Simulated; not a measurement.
# Simulated STM of Cr(110)-(2x1)-Co surface alloy, part 2 of 2

Wanted: filled- and empty-state images of Cr(110)-(2x1)-Co surface alloy.

Plane-wave DFT, PBE, built-in PAW (the session's first sound run).

So far, work function, upper face (eV): step 2 (relaxing the slab) 4.69; step 3 (band densities for the images) 4.70.

### Step 5. A changed input: basis.ecutwfc = "550 eV"

Another changed input: it repeats the earlier run that gave the images with basis.ecutwfc to 550 eV; its output block differs too.

Input file input.yaml:

```yaml
crystal:
  lattice:
    - [4.9883063258, 0.0, 0.0]
    - [0.8313843876, 2.3515101531, 0.0]
    - [0.0, 0.0, 23.4094025895]
  atoms:
    - { symbol: Cr, position: [0.0, 0.0, 0.3631019616] }
    - { symbol: Cr, position: [0.5, 0.0, 0.3631019616] }
    - { symbol: Cr, position: [0.25, 0.5, 0.4500955327] }
    - { symbol: Cr, position: [0.75, 0.5, 0.4500955327] }
    - { symbol: Cr, position: [0.0011369838, -0.0185858364, 0.5358951563] }
    - { symbol: Cr, position: [0.4988630162, 0.0185858364, 0.5358951563] }
    - { symbol: Cr, position: [0.25, 0.5, 0.6155070462] }
    - { symbol: Co, position: [0.75, 0.5, 0.6170180473], spin: 2.0 }
magnetization:
  spin_polarized: true
kpoints:
  mp_grid: { grid: [14, 26, 1] }
hamiltonian:
  xc: pbe
scf:
  occupations: { method: fermi_dirac, width: 0.05 }
  convergence: { dr2_threshold: 1.0e-09 }
  n_extra_bands: 18
efield:
  axis: 3
  dipole_correction: true
  ramp_position: 0.97
  ramp_width: 0.06
output:
  band_densities: [{ e_range: [-0.4, 0] }, { e_range: [0, 0.4] }]
  write_potential: true
  write_density: true
  volumetric_format: npy
basis:
  ecutwfc: "550 eV"
```

The run is started by

```console
$ dft run input.yaml --threads 4 --pin off --max-ram 6144MiB --backend cpu --events-out ev --progress --plain --runs-dir out
```

Run time: 13 min. Hardware: 4 threads of Arm Neoverse V1, shared host; peak memory 5.1 GiB; 50 min of CPU time.

Numbers from this step:

* energy at zero smearing: -28765.5233 eV
* total moment: 1.435 μB
* site moments: -0.02848, -0.02848, -0.008623, -0.01993, 0.06643, 0.06643, 0.06452, 1.380 μB
* dipole along the normal: 0.01527 e·Å
* decay constant at -0.4 V: 1.134 Å⁻¹
* step between the vacuum levels: -0.2356 eV

Tip height over the top atom over a1 and a2. Constant current at the density 1.112e-03 e/Å^3, sample bias -0.4 V.

Ten even steps from '_' (2.459 Å) to '@' (2.557 Å):
```
..__....::::::::::..::--==++******++--::
..____....::::::::::::--==++******++==::
..______..::::::::----==++**####**++==::
..______....::::------==++**######**==--
::________..::::----==++**##%%%%##**++--
::..______....::--====++**##%%%%%%##**==
--..________..::--==++**##%%@@@@%%%%**==
--::..______....::--++**##%%@@@@@@%%##++
==::..________..::--++**##%%@@@@@@%%##**
==--::..______..::--==**##%%@@@@@@%%##**
++--::..________..::==**##%%@@@@@@%%##**
++--::....______..::--++##%%@@@@@@%%##**
++==--::..________..--==**%%%%@@@@%%##**
====--::....______..::==**##%%%%%%##**++
==----::::..________::--++**##%%%%##**++
------::::....______..--==**######**++==
----::::::::..______..::==++**####**++==
::::::::::::....____..::==++******++==--
::..::::::::::....__..::--++******++==--
......::::::::::......::--++******++--::
```
Columns: a1 from 0 to 0.95; rows upwards: a2 from 0 to 0.95.

Tip height over the top atom over a1 and a2. Constant current at the density 1.118e-03 e/Å^3, sample bias -0.4 V, tip polarisation 0.4 along the up spin.

Ten even steps from '0' (2.44 Å) to '9' (2.57 Å):
```
22122222223456666543
21112222333456676543
21111222334566777643
21001122334567777653
21000122345677887754
31000112345678888764
32100012345678998765
42100001245678999875
43100001235678999876
43210001234678999876
53210000134678999876
54210000124578999876
54321000123567899876
54321100013467888876
54322100012457788776
43322110012356777765
43322211112346777665
33322221112345676654
32222222122345666654
32222222223345666543
```
Columns: a1 from 0 to 0.95; rows upwards: a2 from 0 to 0.95.

Tip height over the top atom over a1 and a2. Constant current at the density 8.210e-04 e/Å^3, sample bias +0.4 V.

Ten even steps from '_' (2.41 Å) to '@' (2.59 Å):
```
::==**%%@@@@@@%%##++--::..______________
::--++##@@@@@@%%##++==::....____________
..--++##%%@@@@%%##**==--::::......______
::--==**%%@@@@%%##**++==----::::........
::--==**##%%%%%%##**++====------::::....
::--==**##%%%%%%##**++++========----::::
----==++**##%%####**++++++++++======----
====++++**######****++++++++++++++====--
====++******##******++++++++++++++++====
++++**************++++==++++++**++++++==
++******##******++========++++++++++++++
++****######**++++====--====++++++++++++
++**####%%##**++==--------======++++++++
++**##%%%%%%##**==--::::::----========++
++**##%%%%%%##**==--::....::::------====
++**##%%@@@@%%**==--::........::::----==
==**##%%@@@@%%##++--..______......::::--
==++##%%@@@@@@##++--::____________....::
--++##%%@@@@@@%%**==::______________..::
::==**%%@@@@@@%%**==::..______________..
```
Columns: a1 from 0 to 0.95; rows upwards: a2 from 0 to 0.95.

Tip height over the top atom over a1 and a2. Constant current at the density 7.855e-04 e/Å^3, sample bias +0.4 V, tip polarisation 0.4 along the up spin.

Ten even steps from '_' (2.39 Å) to '@' (2.60 Å):
```
--++**%%@@@@@@%%##++==::..____________..
::==**%%@@@@@@@@##**==--::..__________..
::==**##%%@@@@@@%%**++--::::....______..
::==++##%%@@@@%%%%**++==--::::..........
::==++**##%%%%%%##**++==------::::....::
--==++**##%%%%%%##**++====------::::::::
--==++**####%%####**++++======------::--
====++****########**++++==========------
==++++****######**++++==================
==++******##******++====================
++++**######****++++====================
++**########****++====------==========++
++**####%%####**++==----::------======++
++**##%%%%%%##**++==--::::::::------====
++**##%%%%%%##**++==::::....::::------==
++**%%%%@@@@%%##++==::..........::::--==
++**%%@@@@@@%%##**==::..______....::::--
==**##@@@@@@@@%%**==::..__________..::--
==++##%%@@@@@@%%**++--..____________..::
--++##%%@@@@@@%%##++--::..__________..::
```
Columns: a1 from 0 to 0.95; rows upwards: a2 from 0 to 0.95.

| quantity | this run | earlier run | difference |
| --- | --- | --- | --- |
| work function, upper face (eV) | 4.700 | 4.700 | -3.0e-4 |
| work function, lower face (eV) | 4.936 | 4.936 | 1.3e-4 |
| dipole along the normal (e·Å) | 0.01527 | 0.01524 | 2.9e-5 |
| total moment (μB) | 1.435 | 1.433 | 0.0018 |
| decay constant at -0.4 V (Å⁻¹) | 1.134 | 1.135 | -4.2e-4 |
| corrugation at -0.4 V, setpoint from 2.5 Å (Å) | 0.09729 | 0.1002 | -0.0029 |
| corrugation at -0.4 V, setpoint from 2.5 Å, polarised tip (Å) | 0.1298 | 0.1343 | -0.0045 |
| decay constant at +0.4 V (Å⁻¹) | 1.131 | 1.131 | -2.4e-4 |
| corrugation at +0.4 V, setpoint from 2.5 Å (Å) | 0.1803 | 0.1801 | 2.5e-4 |

Nothing in the table moves by 0.01 in its unit (for the dipole 0.5 % and 5e-5 e·Å).

### Step 6. Outcome

```
work function                                                          : 4.70 eV
filled states, sample bias -0.05 V, setpoint the mean density at 2.5 Å : corrugation 0.14 Å, highest 1.2 Å off the nearest upper atom (Cr)
filled states, sample bias -0.05 V, setpoint the mean density at 4 Å   : corrugation 0.061 Å, highest 1.2 Å off the nearest upper atom (Cr)
filled states, sample bias -0.4 V, setpoint the mean density at 2.5 Å  : corrugation 0.10 Å, highest over Co
filled states, sample bias -0.4 V, setpoint the mean density at 4 Å    : corrugation 0.060 Å, highest over Co
filled states, sample bias -1.2 V, setpoint the mean density at 2.5 Å  : corrugation 0.064 Å, highest over Co
filled states, sample bias -1.2 V, setpoint the mean density at 4 Å    : corrugation 0.037 Å, highest over Co
empty states, sample bias +0.05 V, setpoint the mean density at 2.5 Å  : corrugation 0.30 Å, highest 1.2 Å off the nearest upper atom (Cr)
empty states, sample bias +0.05 V, setpoint the mean density at 4 Å    : corrugation 0.15 Å, highest 1.2 Å off the nearest upper atom (Cr)
empty states, sample bias +0.4 V, setpoint the mean density at 2.5 Å   : corrugation 0.18 Å, highest 1.2 Å off the nearest upper atom (Cr)
empty states, sample bias +0.4 V, setpoint the mean density at 4 Å     : corrugation 0.051 Å, highest 1.2 Å off the nearest upper atom (Cr)
empty states, sample bias +1.2 V, setpoint the mean density at 2.5 Å   : corrugation 0.37 Å, highest over Cr
empty states, sample bias +1.2 V, setpoint the mean density at 4 Å     : corrugation 0.20 Å, highest over Cr
```

What this shows: The bright spots lie over a site between the upper atoms or, by bias and height, over Co in the filled states and over a site between the upper atoms or, by bias and height, over Cr in the empty states, with corrugations from 0.037 to 0.37 Å. Between 3 and 5 Å the density falls as exp(−2κz) with κ from 1.07 to 1.18 Å⁻¹, so the current drops by a factor of 8.5 to 11 per ångström. A spin-polarised tip changes the corrugation; over all biases run the largest change is from 0.30 to 0.23 Å. Windows of 0.1 eV or less hold few states of the mesh, so their images are sensitive to sampling. The Tersoff-Hamann model takes an s-wave tip and leaves out forces between tip and sample. Images nearer than 3 Å are at the edge of what it can describe. The in-plane cell was held at the value typed in, not relaxed. The magnetic order is the one reached from the typed start; other orders were not compared.

[Logs are printed without paths, hosts, clocks, repeated set-up lines and the standing remarks that a program may print on its own settings, such as how far it seeks lower states.]

[Hosts, paths, dates, database ids (printed as entryN), source tags and the programs' standing remarks are cut or masked in the printed files.]
